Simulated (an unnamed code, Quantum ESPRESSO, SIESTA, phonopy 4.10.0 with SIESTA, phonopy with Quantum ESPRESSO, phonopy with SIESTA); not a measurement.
# K3Ti (Pm-3m): zone-centre modes from displaced atoms, part 2 of 2

Wanted: relaxed cell and Γ modes of K3Ti (Pm-3m), from more than one program.

Quantum ESPRESSO 7.5; DFT PBEsol, plane waves, GBRV ultrasoft pseudopotentials (first level; the others are named where they enter).

So far. Step 5 (Force constants by phonopy, Quantum ESPRESSO PBEsol …): The lowest optical mode at Γ lies at 71 cm⁻¹. Step 6 (Forces on displaced atoms, SIESTA PBEsol DZP): The largest force components lie between 0.015 and 0.023 eV/Å.

The structure was built from a prototype and need not be the compound's stable phase.

### Step 7. From forces to phonons, SIESTA PBEsol DZP

Level of this step: DFT PBEsol, numerical atomic orbitals (DZP), PseudoDojo norm-conserving pseudopotentials converted to PSML (phonopy 4.10.0 with SIESTA).

Contents of phonons.py:

```python
import numpy as np
import phonopy

ph = phonopy.load('phonopy_disp.yaml', produce_fc=False, is_nac=False)
f = np.load('forces.npy')
ph.forces = f - f.mean(axis=1, keepdims=True)
ph.produce_force_constants()
ph.symmetrize_force_constants()
ph.run_qpoints([[0, 0, 0]])
print('THz', np.round(ph.qpoints.frequencies[0], 3))
ph.set_irreps([0, 0, 0], degeneracy_tolerance=0.05)
ph.show_irreps()
```

On the command line:

```
$ python phonons.py
```

Output:

```text
THz [-0.    -0.     0.     2.142  2.142  2.142  2.575  2.575  2.575  3.576
  3.576  3.576]

-------------------------------
  Irreducible representations
-------------------------------
q-point: [0. 0. 0.]
Point group: m-3m
Point group at q-point: m-3m

Original rotation matrices:

     1         2         3         4         5         6
 --------  --------  --------  --------  --------  --------
  1  0  0  -1  0  0   0 -1  0   0  1  0  -1  0  0   1  0  0
  0  1  0   0 -1  0   1  0  0  -1  0  0   0 -1  0   0  1  0
  0  0  1   0  0 -1   0  0  1   0  0 -1   0  0  1   0  0 -1

     7         8         9        10        11        12
 --------  --------  --------  --------  --------  --------
  0  1  0   0 -1  0   1  0  0  -1  0  0   0 -1  0   0  1  0
 -1  0  0   1  0  0   0 -1  0   0  1  0  -1  0  0   1  0  0
  0  0  1   0  0 -1   0  0 -1   0  0  1   0  0 -1   0  0  1

    13        14        15        16        17        18
 --------  --------  --------  --------  --------  --------
 -1  0  0   1  0  0   0  1  0   0 -1  0   0  0  1   0  0 -1
  0  1  0   0 -1  0   1  0  0  -1  0  0   1  0  0  -1  0  0
  0  0 -1   0  0  1   0  0 -1   0  0  1   0  1  0   0 -1  0

    19        20        21        22        23        24
 --------  --------  --------  --------  --------  --------
  0  0  1   0  0 -1   0  0  1   0  0 -1   0  0  1   0  0 -1
  0 -1  0   0  1  0  -1  0  0   1  0  0   0  1  0   0 -1  0
  1  0  0  -1  0  0   0 -1  0   0  1  0  -1  0  0   1  0  0

    25        26        27        28        29        30
 --------  --------  --------  --------  --------  --------
  0  0 -1   0  0  1   0  0 -1   0  0  1   0  0 -1   0  0  1
  1  0  0  -1  0  0   0 -1  0   0  1  0  -1  0  0   1  0  0
  0 -1  0   0  1  0  -1  0  0   1  0  0   0  1  0   0 -1  0

    31        32        33        34        35        36
 --------  --------  --------  --------  --------  --------
  0  0 -1   0  0  1   0  1  0   0 -1  0   1  0  0  -1  0  0
[...]
37        38        39        40        41        42
 --------  --------  --------  --------  --------  --------
[...]
43        44        45        46        47        48
 --------  --------  --------  --------  --------  --------
[...]
Transformation matrix:

 1.000  0.000  0.000
 0.000  1.000  0.000
 0.000  0.000  1.000

Rotation matrices after transformation matrix:

     E         i        C4        S4       C4^2       sgh
 --------  --------  --------  --------  --------  --------
[...]
C4        S4       C4^2       sgh       C2        sgd
 --------  --------  --------  --------  --------  --------
[...]
C4^2       sgh       C2        sgd       C3        S6
 --------  --------  --------  --------  --------  --------
[...]
C2        sgd       C3        S6        C4        S4
 --------  --------  --------  --------  --------  --------
[...]
C3        S6        C2        sgd       C3        S6
 --------  --------  --------  --------  --------  --------
[...]
C4        S4        C3        S6        C4        S4
 --------  --------  --------  --------  --------  --------
[...]
0  1  0   0 -1  0   0  0  1   0  0 -1   0  0  1   0  0 -1
  1  0  0  -1  0  0   1  0  0  -1  0  0   0 -1  0   0  1  0

    C3        S6        C2        sgd       C3        S6
 --------  --------  --------  --------  --------  --------
  0 -1  0   0  1  0  -1  0  0   1  0  0   0 -1  0   0  1  0
  0  0  1   0  0 -1   0  0  1   0  0 -1   0  0 -1   0  0  1
 -1  0  0   1  0  0   0  1  0   0 -1  0   1  0  0  -1  0  0

    C2        sgd       C3        S6        C4        S4
 --------  --------  --------  --------  --------  --------
 -1  0  0   1  0  0   0  1  0   0 -1  0   1  0  0  -1  0  0
  0  0 -1   0  0  1   0  0 -1   0  0  1   0  0 -1   0  0  1
  0 -1  0   0  1  0  -1  0  0   1  0  0   0  1  0   0 -1  0

Character table:

  1 (  -0.000): T1u
    ( 3,   0.0) ( 3, 180.0) ( 1,   0.0) ( 1, 180.0) ( 1, 180.0) ( 1,   0.0)
    ( 1,   0.0) ( 1, 180.0) ( 1, 180.0) ( 1,   0.0) ( 1, 180.0) ( 1,   0.0)
    ( 1, 180.0) ( 1,   0.0) ( 1, 180.0) ( 1,   0.0) ( 0,   0.0) ( 0,   0.0)
    ( 1, 180.0) ( 1,   0.0) ( 0,   0.0) ( 0,   0.0) ( 1,   0.0) ( 1, 180.0)
    ( 0,   0.0) ( 0,   0.0) ( 1, 180.0) ( 1,   0.0) ( 0,   0.0) ( 0,   0.0)
    ( 1,   0.0) ( 1, 180.0) ( 0,   0.0) ( 0,   0.0) ( 1,   0.0) ( 1, 180.0)
    ( 0,   0.0) ( 0,   0.0) ( 1, 180.0) ( 1,   0.0) ( 0,   0.0) ( 0,   0.0)
    ( 1, 180.0) ( 1,   0.0) ( 0,   0.0) ( 0,   0.0) ( 1,   0.0) ( 1, 180.0)

  4 (   2.142): T2u
    ( 3,   0.0) ( 3, 180.0) ( 1, 180.0) ( 1,   0.0) ( 1, 180.0) ( 1,   0.0)
    ( 1, 180.0) ( 1,   0.0) ( 1, 180.0) ( 1,   0.0) ( 1,   0.0) ( 1, 180.0)
    ( 1, 180.0) ( 1,   0.0) ( 1,   0.0) ( 1, 180.0) ( 0,   0.0) ( 0,   0.0)
    ( 1,   0.0) ( 1, 180.0) ( 0,   0.0) ( 0,   0.0) ( 1, 180.0) ( 1,   0.0)
    ( 0,   0.0) ( 0,   0.0) ( 1,   0.0) ( 1, 180.0) ( 0,   0.0) ( 0,   0.0)
    ( 1, 180.0) ( 1,   0.0) ( 0,   0.0) ( 0,   0.0) ( 1, 180.0) ( 1,   0.0)
    ( 0,   0.0) ( 0,   0.0) ( 1,   0.0) ( 1, 180.0) ( 0,   0.0) ( 0,   0.0)
    ( 1,   0.0) ( 1, 180.0) ( 0,   0.0) ( 0,   0.0) ( 1, 180.0) ( 1,   0.0)

  7 (   2.575): T1u
[...]
10 (   3.576): T1u
    ( 3,   0.0) ( 3, 180.0) ( 1,   0.0) ( 1, 180.0) ( 1, 180.0) ( 1,   0.0)
    ( 1,   0.0) ( 1, 180.0) ( 1, 180.0) ( 1,   0.0) ( 1, 180.0) ( 1,   0.0)
    ( 1, 180.0) ( 1,   0.0) ( 1, 180.0) ( 1,   0.0) ( 0,   0.0) ( 0,   0.0)
    ( 1, 180.0) ( 1,   0.0) ( 0,   0.0) ( 0,   0.0) ( 1,   0.0) ( 1, 180.0)
    ( 0,   0.0) ( 0,   0.0) ( 1, 180.0) ( 1,   0.0) ( 0,   0.0) ( 0,   0.0)
    ( 1,   0.0) ( 1, 180.0) ( 0,   0.0) ( 0,   0.0) ( 1,   0.0) ( 1, 180.0)
    ( 0,   0.0) ( 0,   0.0) ( 1, 180.0) ( 1,   0.0) ( 0,   0.0) ( 0,   0.0)
    ( 1, 180.0) ( 1,   0.0) ( 0,   0.0) ( 0,   0.0) ( 1,   0.0) ( 1, 180.0)
```

Numbers from this step:

| Property | Result |
| --- | --- |
| highest optical zone-centre mode (no LO-TO term) | 119.3 cm⁻¹ |
| lowest optical zone-centre mode | 71.45 cm⁻¹ |

No LO-TO term; unit eigenvectors of the mass-weighted matrix. The modes at Γ (shares of kinetic energy by element, %):

```csv
mode,frequency (cm⁻¹),symmetry,Ti %,K %
1,0.0,T1u,29,71
2,0.0,T1u,29,71
3,0.0,T1u,29,71
4,71.5,T2u,0,100
5,71.5,T2u,0,100
6,71.5,T2u,0,100
7,85.9,T1u,51,49
8,85.9,T1u,51,49
9,85.9,T1u,51,49
10,119.3,T1u,20,80
11,119.3,T1u,20,80
12,119.3,T1u,20,80
```

The highest optical mode goes from 115 cm⁻¹ in the first level to 119 cm⁻¹ in the same cell.

### Step 8. Side by side: Quantum ESPRESSO PBEsol GBRV ultrasoft 40 (own cell) and SIESTA PBEsol DZP

Both runs label their modes, so like is set beside like.

Worked out from the results:

```
root-mean-square difference : 4.18 cm⁻¹
largest difference          : 6.01 cm⁻¹
```

Optical modes, paired by symmetry label. Frequencies side by side, by row:

| q (reciprocal lattice) | mode | Quantum ESPRESSO PBEsol GBRV ultrasoft 40 (own cell) (cm⁻¹) | SIESTA PBEsol DZP (cm⁻¹) |
| --- | --- | --- | --- |
| 0 0 0 | 4 | 71.01 | 71.45 |
| 0 0 0 | 5 | 71.01 | 71.45 |
| 0 0 0 | 6 | 71.01 | 71.45 |
| 0 0 0 | 7 | 79.87 | 85.88 |
| 0 0 0 | 8 | 79.87 | 85.88 |
| 0 0 0 | 9 | 79.87 | 85.88 |
| 0 0 0 | 10 | 115.3 | 119.3 |
| 0 0 0 | 11 | 115.3 | 119.3 |
| 0 0 0 | 12 | 115.3 | 119.3 |

The largest difference on the solved modes is 6.0 cm⁻¹, 5.2 % of the first level's highest frequency, on a mode that goes from 80 to 86 cm⁻¹.

### Step 9. All levels side by side

Results are set side by side.

Optical modes at the zone centre, no LO-TO term. Levels:

| level | volume (Å³/atom) | highest (cm⁻¹) | median (cm⁻¹) | lowest optical (cm⁻¹) | imaginary modes |
| --- | --- | --- | --- | --- | --- |
| Quantum ESPRESSO PBEsol GBRV ultrasoft 40 (own cell) | 47.47 | 115.3 | 79.9 | 71 | 0 |
| SIESTA PBEsol DZP | 47.47 | 119.3 | 85.9 | 71.5 | 0 |

The highest mode spans 115.3 to 119.3 cm⁻¹ over the rows.

### Step 10. Results

- space group after relaxation: Pm-3m
- highest and lowest optical mode, Quantum ESPRESSO PBEsol GBRV ultrasoft 40 (own cell): 115 and 71 cm⁻¹
- highest and lowest optical mode, SIESTA PBEsol DZP: 119 and 72 cm⁻¹
- highest optical zone-centre mode (no LO-TO term) (first level): 115.3 cm⁻¹

**Reading.** With Quantum ESPRESSO PBEsol the optical modes of K3Ti at the zone centre run from 71 to 115 cm⁻¹, so it is stable at Γ. In the first level's cell, SIESTA PBEsol DZP misses Quantum ESPRESSO PBEsol GBRV ultrasoft 40 by 3.6 % of its highest frequency (root mean square). No row of the table has an imaginary mode at the zone centre; other wavevectors were not solved. These are harmonic frequencies at zero temperature: anharmonic shifts and linewidths and thermal expansion are left out. In a metal the frequencies hang on the k mesh and the smearing, most of all near Kohn anomalies. The runs are without spin polarisation, although the cell has an odd electron count or an open d or f shell, so a magnetic state was not tested. The unnamed code's run uses PAW files made for PBE under another functional. The structure is a hypothetical one, built on a prototype. The electrons are smeared by 0.1 eV in the forces, which acts like an electron temperature; in a metal or semimetal, modes can move by several per cent with it and with the k mesh.

Measured cost of this study's runs, whether or not they are used above (PBEsol, K3Ti, 4 atoms), all on 4 threads of Intel Xeon at 2.70GHz, shared host:

| program | run | k-mesh | cutoff | basis | supercell | wall time |
| --- | --- | --- | --- | --- | --- | --- |
| unnamed code | SCF | 4×4×4 | 420 eV | – | – | 2 s |

[Host names and launcher messages were left out of these logs when they were recorded.]

[Logs are printed without paths, hosts, clocks, repeated set-up lines and the standing remarks that a program may print on its own settings, such as how far it seeks lower states.]

[Hosts, paths, dates, database ids (printed as entryN), source tags and the programs' standing remarks are cut or masked in the printed files.]
